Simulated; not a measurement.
# Settings and their price: random alloy of the diamond Si-Ge line, x = 0.25 (64 atoms)

The cell holds 64 atoms: 48 Si and 16 Ge. Its edges and angles: a = 11.084 Å, b = 11.084 Å, c = 11.084 Å, α = 90.0°, β = 90.0°, γ = 90.0°. It derives from Si (diamond Si-Ge) and Ge, repeated 2×2×2. Diamond Si-Ge: 64 atoms, 16 of 64 Si sites given to Ge at random, cell and internal coordinates interpolated linearly between the end members (Vegard's rule); not relaxed, displaced by a Gaussian of 0.02 Å. Lattice constants are starting values near those of PBE.

Geometry: as built.

Reference run: Kohn-Sham DFT, PBE, PAW (set soft_2), plane waves, cutoff 420 eV, Γ point, fixed occupations.

```
r.m.s. force component                           : 0.3637 eV/Å
pressure                                         : 0.3152 GPa
gap (highest filled to lowest empty level) : 0.6161 eV
SCF cycles                                       : 8
time                                             : 7.1 s on 8 threads of AMD EPYC 7B13 (Zen 3), shared host
```

Q: Estimate how much each variant changes the results, and its time and memory.
- functional HSE06
- functional r2SCAN (500 eV)
- functional LDA
- functional HSE06, support functions
- functional PBE0
- functional PBEsol
- functional B3LYP

Differences are against the plane-wave reference (Kohn-Sham DFT, PBE, PAW (set soft_2), plane waves), whose r.m.s. force component is 0.364 eV/Å. Times are for 8 threads of AMD EPYC 7B13 (Zen 3), shared host. The reference's time includes grids, which some other runs skip.

| run | Δ force, r.m.s. (meV/Å) | share of r.m.s. force (%) | Δ pressure (GPa) | Δ gap (eV) | cycles | time | host memory (GiB) |
| --- | --- | --- | --- | --- | --- | --- | --- |
| reference | - | - | - | - | 8 | 7.1 s | 1.5 |
| functional HSE06 | 24.6 | 6.77 | -1.84 | 0.619 | 24 | 94 s | 3.4 |
| functional r2SCAN (500 eV) | 30.7 | 8.44 | -1.83 | 0.200 | 8 | 16 s | 3.2 |
| functional LDA | 47.7 | 13.1 | -3.80 | -0.122 | 8 | 6.5 s | 1.4 |
| functional HSE06, support functions | 24.5 | 6.73 | -1.84 | 0.619 | 11 | 6.3 min | 9.9 |
| functional PBE0 | 26.5 | 7.30 | -2.04 | 1.30 | 26 | 1.7 min | 3.4 |
| functional PBEsol | 30.3 | 8.33 | -2.11 | -0.113 | 7 | 6.4 s | 1.5 |
| functional B3LYP | 22.7 | 6.25 | 0.591 | 1.23 | 23 | 90 s | 3.4 |

Among the changes of functional, dispersion, potentials or spin set against this reference that can be judged, functional LDA moves the forces most, by 48 meV/Å r.m.s. (13 %). Left aside, for changing more than the model or being in doubt: functional HSE06, support functions (24 meV/Å). The gap changes by +0.62 eV with HSE06. 

[Logs are printed without paths, hosts, clocks, repeated set-up lines and the standing remarks that a program may print on its own settings, such as how far it seeks lower states.]

[Hosts, paths, dates, database ids (printed as entryN), source tags and the programs' standing remarks are cut or masked in the printed files.]
